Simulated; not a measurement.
# From LDA to G0W0: GaP (zincblende (110) film, 7 layers)

Aim: the quasiparticle gap of GaP (zincblende (110) film, 7 layers), starting from LDA.

Method: LDA, then G0W0 on it, plane waves, PAW.

This is a report of a sequence of runs, with most program output left out.

## 1. The starting structure

The cell holds 14 atoms: 7 Ga and 7 P. Its edges and angles: a = 3.854 Å, b = 5.450 Å, c = 46.700 Å, α = 90.0°, β = 90.0°, γ = 90.0°. It derives from GaP. Vacuum lies along c.

The structure was relaxed with LDA (ions only). The runs that relaxed it are not among those shown. The default PAW set here is soft_2. Its files were made with PBE. The Coulomb interaction is cut off across the vacuum.

## 2. The LDA band structure

Levels along a band path and on the mesh show where this functional puts the band edges.

This step: DFT, LDA, plane waves, PAW.

input.yaml reads:

```yaml
crystal:
  lattice:
    - [3.8540855109, 0.0, 0.0]
    - [0.0, 5.4505, 0.0]
    - [0.0, 0.0, 46.7]
  atoms:
    - { symbol: Ga, position: [0.0, 0.0574055427, 0.387513044] }
    - { symbol: P, position: [0.5, 0.2617160879, 0.3743687915] }
    - { symbol: Ga, position: [0.5, 0.4851142704, 0.4174426372] }
    - { symbol: P, position: [0.0, 0.7319838638, 0.4190356087] }
    - { symbol: Ga, position: [0.0, -0.0107155935, 0.4597507363] }
    - { symbol: P, position: [0.5, 0.2384799374, 0.4591019747] }
    - { symbol: Ga, position: [0.5, 0.487015628, 0.5] }
    - { symbol: P, position: [0.0, 0.7350161543, 0.5] }
    - { symbol: Ga, position: [0.0, -0.0107155935, 0.5402492637] }
    - { symbol: P, position: [0.5, 0.2384799374, 0.5408980253] }
    - { symbol: Ga, position: [0.5, 0.4851142704, 0.5825573628] }
    - { symbol: P, position: [0.0, 0.7319838638, 0.5809643913] }
    - { symbol: Ga, position: [0.0, 0.0574055427, 0.612486956] }
    - { symbol: P, position: [0.5, 0.2617160879, 0.6256312085] }
  periodic: [true, true, false]
kpoints:
  mp_grid: { grid: [6, 4, 1] }
  band_path:
    path: [[0, 0, 0], [0.5, 0, 0], [0.5, 0.5, 0], [0, 0.5, 0], [0, 0, 0]]
    npoints: 6
hamiltonian:
  xc: lda
scf:
  occupations: { method: fermi_dirac, width: 0.02 }
  n_extra_bands: 8
output:
  eigenvalues: true
  write_density: true
  write_potential: true
  elf: true
  volumetric_format: npy
```

Command:

```console
$ dft run input.yaml --threads 3 --pin off --max-ram 64512MiB --backend cuda --events-out ev --progress --plain --runs-dir out --devices 1 --max-vram 24GiB  # rebuilt from the run's record
```

Elapsed: 10 s, on 1 × NVIDIA H100 80GB HBM3 (shared by 3 runs) with 3 threads of AMD EPYC 7R13 (Zen 3), shared host; peak memory 1.4 GiB.

This step gave:

- filled bands: 63
- gap: 0.8562 eV
- valence top at: Γ
- conduction bottom at: X
- least direct gap: 1.520 eV
- cell height: 46.7 Å
- thickness between outer atoms: 11.73 Å
- ionisation potential (top face): 5.545 eV
- electron affinity (top face): 4.689 eV

Over mesh and path the gap is 0.856 eV, from k = Γ to k = (0.500, 0.000, 0.000). The least direct gap found is 1.520 eV, at k = (0.500, 0.000, 0.000). The program's warnings for this run: xc potential rough in thin density.

The electronic bands at the labelled points (eV, zero at the top of the highest nominally filled band):

```
  point  band 60  band 61  band 62  band 63  band 64  band 65  band 66  band 67
      Γ    -0.26    -0.18    -0.17     0.00     1.55     1.77     1.78     2.37
halfway    -1.46    -1.17    -0.86    -0.44     1.92     1.94     2.39     2.95
      X    -1.73    -1.45    -0.97    -0.66     0.86     1.26     1.81     2.12
halfway    -1.50    -1.42    -0.85    -0.60     1.47     1.50     2.39     2.59
      S    -1.38    -1.23    -0.75    -0.51     1.41     2.09     2.42     3.12
halfway    -1.11    -1.08    -0.66    -0.53     2.19     2.30     3.08     3.19
      Y    -1.09    -1.00    -0.80    -0.61     1.37     1.77     1.86     2.34
halfway    -0.61    -0.59    -0.51    -0.28     1.62     1.84     2.11     2.21
      Γ    -0.26    -0.18    -0.17     0.00     1.55     1.77     1.78     2.37
```

ELF in the cb plane at fractional x = 0.000, with atoms of Ga and P within 0.2 Å of it. It is the smooth field of the valence electrons, not physical close to the nuclei.

Values, 8 rows by 16 columns, each cell a mean:
```
0.00 0.00 0.00 0.00 0.00 0.00 0.06 0.20 0.28 0.68 0.65 0.16 0.33 0.75 0.58 0.12
0.00 0.00 0.00 0.00 0.00 0.00 0.01 0.15 0.61 0.55 0.66 0.41 0.63 0.41 0.75 0.33
0.00 0.00 0.00 0.00 0.00 0.00 0.00 0.04 0.47 0.43 0.53 0.31 0.51 0.33 0.59 0.22
0.00 0.00 0.00 0.00 0.00 0.00 0.01 0.01 0.15 0.62 0.55 0.09 0.23 0.67 0.45 0.05
0.00 0.00 0.00 0.00 0.00 0.00 0.01 0.03 0.04 0.15 0.12 0.03 0.04 0.18 0.09 0.02
0.00 0.00 0.00 0.00 0.00 0.00 0.02 0.13 0.19 0.08 0.04 0.12 0.08 0.02 0.05 0.13
0.00 0.00 0.00 0.00 0.00 0.00 0.06 0.25 0.19 0.16 0.11 0.25 0.22 0.05 0.15 0.25
0.00 0.00 0.00 0.00 0.00 0.00 0.08 0.22 0.09 0.26 0.27 0.15 0.20 0.27 0.27 0.11
```
Columns run along c (16.0 Å, from fractional 0.21 to 0.55 of the cell), rows up along b (5.5 Å). Atoms in or near the plane, at fractional coordinates: Ga at (0.39, 0.06), P at (0.42, 0.73), Ga at (0.46, 0.99), P at (0.50, 0.74), Ga at (0.54, 0.99).

Electrostatic potential energy in the cb plane at fractional x = 0.000, with atoms of Ga and P within 0.2 Å of it. With pseudopotentials it is smooth inside the atoms' cores, unlike the true potential.

Ten even steps from '0' (-45 eV) to '9' (0 eV), each cell a mean:
```
99999999999999999999753346888743334788885333
99999999999999999999887776436764346753477433
99999999999999999999999873000587777500037777
99999999999999999999999971000489998400017899
99999999999999999999999973000689998500038999
99999999999999999999999987436899999864578999
99999999999999999999999999888999999988899999
99999999999999999999999999999999999999999999
99999999999999999999999999999999999999999999
99999999999999999999999899999999999999999999
99999999999999999999986678999999899999999988
99999999999999999999853346899987678999998766
99999999999999999998633335899863336899987433
99999999999999999998633335898743334799985333
```
Columns run along c (16.0 Å, from fractional 0.21 to 0.55 of the cell; values clipped at the 3rd and 97th percentile), rows up along b (5.5 Å). Atoms in or near the plane, at fractional coordinates: Ga at (0.39, 0.06), P at (0.42, 0.73), Ga at (0.46, 0.99), P at (0.50, 0.74), Ga at (0.54, 0.99).

## 3. G0W0 on the 6×4×1 mesh

G0W0 replaces the xc potential by a self-energy built once from the orbitals of the start. Levels are corrected in the window of bands that the input names, at points of the mesh.

This step: G0W0 on LDA, plane waves, PAW.

input.yaml: that of step 2 with these lines changed.

```diff
@@ -23,5 +23,2 @@
   mp_grid: { grid: [6, 4, 1] }
-  band_path:
-    path: [[0, 0, 0], [0.5, 0, 0], [0.5, 0.5, 0], [0, 0.5, 0], [0, 0, 0]]
-    npoints: 6
 hamiltonian:
@@ -29,9 +26,9 @@
 scf:
-  occupations: { method: fermi_dirac, width: 0.02 }
-  n_extra_bands: 8
-output:
-  eigenvalues: true
-  write_density: true
-  write_potential: true
-  elf: true
-  volumetric_format: npy
+  occupations: { method: fixed }
+  convergence: { dr2_threshold: 1.0e-10 }
+gw:
+  n_empty_bands: 1035
+  ecut_chi: 60.0
+  qp_bands: [v2, c2]
+  qp_kpoints: band_edges
+  screening: { model: contour_deformation }
```

Run time: 1.9 min. Hardware: 1 × NVIDIA H100 80GB HBM3 (shared by 3 runs) with 3 threads; peak memory 7.8 GiB; 3.7 min of CPU time.

Numbers from this step:

```yaml
bands_summed: 1098
plane_waves_in_the_screening_matrix: 1045
q_points_in_the_mesh: 24
g0w0_gap_over_the_corrected_points: 1.562 eV
k_of_the_valence_top: 0, 0, 0
k_of_the_conduction_bottom: -0.5, 0, 0
starting_gap_on_the_mesh: 0.8562 eV
z_at_the_valence_top: 0.7533
z_at_the_conduction_bottom: 0.7669
least_direct_g0w0_gap_over_the_corrected_points: 2.299 eV
```

Over 7 of 12 irreducible mesh points the G0W0 gap is 1.562 eV, from k = Γ to k = (-0.500, 0.000, 0.000). The LDA gap of this run on the mesh is 0.856 eV. The two states that bound the G0W0 gap lie that far apart at the start, so the correction of the gap is 1.562 − 0.856 = +0.706 eV.

Labels follow the order of the start: v1 is the top filled band, c1 the lowest empty one; levels that stay degenerate share a row, the window can cut a multiplet, doubted levels are not marked in this list, bands outside the window were not corrected, and the list may be a part of the corrected levels. Levels before and after the correction, in eV, zero at the valence-band top of each column:

```
           conduction bottom  valence top
Kohn-Sham               0.86         0.00
     G0W0               1.56         0.00
```

```
                   level  occupation  energy (eV)
Kohn-Sham           Γ v2           2       -0.165
Kohn-Sham           Γ v1           2        0.000
Kohn-Sham           Γ c1           0        1.552
Kohn-Sham           Γ c2           0        1.770
Kohn-Sham  (-0.5 0 0) v2           2       -0.969
Kohn-Sham  (-0.5 0 0) v1           2       -0.664
Kohn-Sham  (-0.5 0 0) c1           0        0.856
Kohn-Sham  (-0.5 0 0) c2           0        1.259
     G0W0           Γ v2           2       -0.181
     G0W0           Γ v1           2        0.000
     G0W0           Γ c1           0        2.299
     G0W0           Γ c2           0        2.760
     G0W0  (-0.5 0 0) v2           2       -1.132
     G0W0  (-0.5 0 0) v1           2       -0.773
     G0W0  (-0.5 0 0) c1           0        1.562
     G0W0  (-0.5 0 0) c2           0        2.017
```

The parts of the quasiparticle energy for the two states that bound the G0W0 gap, in eV on the run's own scale (QP = start + Σx + Σc − Vxc, with Σc at the quasiparticle energy):

```
             edge                       k  band   start       Σx      Σc      Vxc      Z      QP
      valence top                       Γ    63  −5.545  −17.090   1.276  −15.613  0.753  −5.745
conduction bottom  (-0.500, 0.000, 0.000)    64  −4.689   −7.102  −3.352  −10.960  0.767  −4.183
```

## 4. Spin-orbit coupling in LDA

This run has two-component orbitals with spin-orbit coupling.

This step: DFT, LDA with spin-orbit coupling, plane waves, PAW.

input.yaml: that of step 3 with these lines changed.

```diff
@@ -23,2 +23,5 @@
   mp_grid: { grid: [6, 4, 1] }
+  band_path:
+    path: [[0.0, 0.0, 0.0], [0.5, 0.0, 0.0], [0.5, 0.5, 0.0], [0.0, 0.5, 0.0]]
+    npoints: 1
 hamiltonian:
@@ -26,9 +29,8 @@
 scf:
-  occupations: { method: fixed }
-  convergence: { dr2_threshold: 1.0e-10 }
-gw:
-  n_empty_bands: 1035
-  ecut_chi: 60.0
-  qp_bands: [v2, c2]
-  qp_kpoints: band_edges
-  screening: { model: contour_deformation }
+  occupations: { method: fermi_dirac, width: 0.02 }
+  n_extra_bands: 16
+magnetization:
+  noncollinear: true
+  spin_orbit: true
+output:
+  eigenvalues: true
```

Run time: 9.6 s. Hardware: 1 × NVIDIA H100 80GB HBM3 (shared by 3 runs) with 3 threads; peak memory 1.6 GiB; 14 s of CPU time.

This step gave:

```yaml
gap: 0.8521 eV
valence_top_at: Γ
conduction_bottom_at: X
least_direct_gap: 1.521 eV
cell_height: 46.7 Å
thickness_between_outer_atoms: 11.73 Å
ionisation_potential_top_face: 5.541 eV
electron_affinity_top_face: 4.689 eV
```

Over mesh and listed points the gap is 0.852 eV, from k = Γ to k = (0.500, 0.000, 0.000). The least direct gap found is 1.521 eV, at k = (0.500, 0.000, 0.000). LDA+SOC against LDA: 0.852 − 0.856 = −0.004 eV, with the same mesh, set of files (read in its fully relativistic form for the spin-orbit run) and cutoff, and both edges at the same k points. The spin-orbit run sees mesh and listed points alone, so its gap is an upper bound: the coupling can move an edge off these points, the more so as this crystal has no centre of inversion, and the change over the zone, its sign included where it is small, is not known.

## 5. Side by side

Each gap is the least one over the points named; times are wall times on shared hosts, not benchmarks. A G0W0 time includes the run's own self-consistent start. Runs with listed points see these and the mesh alone, so an edge that moves elsewhere is missed. Symmetry makes (0.500, 0.000, 0.000) and (-0.500, 0.000, 0.000) one point.

```
   level   mesh       files, cutoff  bands summed, screening                           points  gap (eV)  valence top       conduction bottom  least direct gap (eV)     time
     LDA  6×4×1  soft_2 PAW, 420 eV                        -                    mesh and path     0.856            Γ   (0.500, 0.000, 0.000)                  1.520     10 s
 LDA+SOC  6×4×1  soft_2 PAW, 420 eV                        -           mesh and listed points     0.852            Γ   (0.500, 0.000, 0.000)                  1.521    9.6 s
G0W0@LDA  6×4×1  soft_2 PAW, 420 eV              1098, 60 eV  7 of 12 irreducible mesh points     1.562            Γ  (-0.500, 0.000, 0.000)                  2.299  1.9 min
```

## 6. Results

```yaml
lda_gap_over_mesh_and_path: 0.856 eV, from k = Γ to k = (0.500, 0.000, 0.000)
g0w0_lda_gap_over_7_of_12_irreducible_mesh_points: 1.562 eV, from k = Γ to k = (-0.500, 0.000, 0.000)
lda_soc_gap_over_mesh_and_listed_points: 0.852 eV
gw_settings: 6×4×1 mesh, 1035 empty bands, screening to 60 eV
known_limits: finite bands, screening cutoff and k mesh; no spin-orbit coupling in G0W0; d shells not analysed
```

**Reading.** Over 7 of 12 irreducible mesh points the G0W0 gap is 1.562 eV, from k = Γ to k = (-0.500, 0.000, 0.000). The LDA gap of this run on the mesh is 0.856 eV. The two states that bound the G0W0 gap lie that far apart at the start, so the correction of the gap is 1.562 − 0.856 = +0.706 eV. The valence state moves by −5.745 − (−5.545) = −0.200 eV and the conduction state by −4.183 − (−4.689) = +0.506 eV, on the run's own scale; how far single levels stand from their limit in bands is not shown. Both edges that LDA shows over mesh and path lie at k points where levels were corrected. Levels at other points were not corrected, so a lower G0W0 gap elsewhere in the zone is not ruled out. No second run with other bands and screening cutoff is shown, so the distance to the basis limit is not known. LDA+SOC against LDA: 0.852 − 0.856 = −0.004 eV, with the same mesh, set of files (read in its fully relativistic form for the spin-orbit run) and cutoff, and both edges at the same k points. The spin-orbit run sees mesh and listed points alone, so its gap is an upper bound: the coupling can move an edge off these points, the more so as this crystal has no centre of inversion, and the change over the zone, its sign included where it is small, is not known. What spin-orbit coupling does to the G0W0 levels was not computed, so no sum with the G0W0 gap is formed. The G0W0 runs are scalar-relativistic. One-shot GW is known to converge slowly in bands for compounds with shallow d shells. The cell holds Ga; the filling of the d shell and its place against the gap were not analysed here. No pair of G0W0 runs that differ in the mesh alone is shown (6×4×1 is a supercell whose nearest images lie 22 Å apart), so the error from the mesh is not known here. G0W0 is shown with one set of atomic data (soft_2 PAW), so the error from the files is not known here.

[Paths, hosts, dates, memory and timing lines, banners, echoed tables and standing remarks are left out of the program output.]

[Logs are printed without paths, hosts, clocks, repeated set-up lines and the standing remarks that a program may print on its own settings, such as how far it seeks lower states.]

[Runs of the session that timed out or met a known fault of the program may be left out.]

[Cells called generated may have been cut or substituted from an entry of the Crystallography Open Database or the Materials Project.]

[Hosts, paths, dates, database ids (printed as entryN), source tags and the programs' standing remarks are cut or masked in the printed files.]
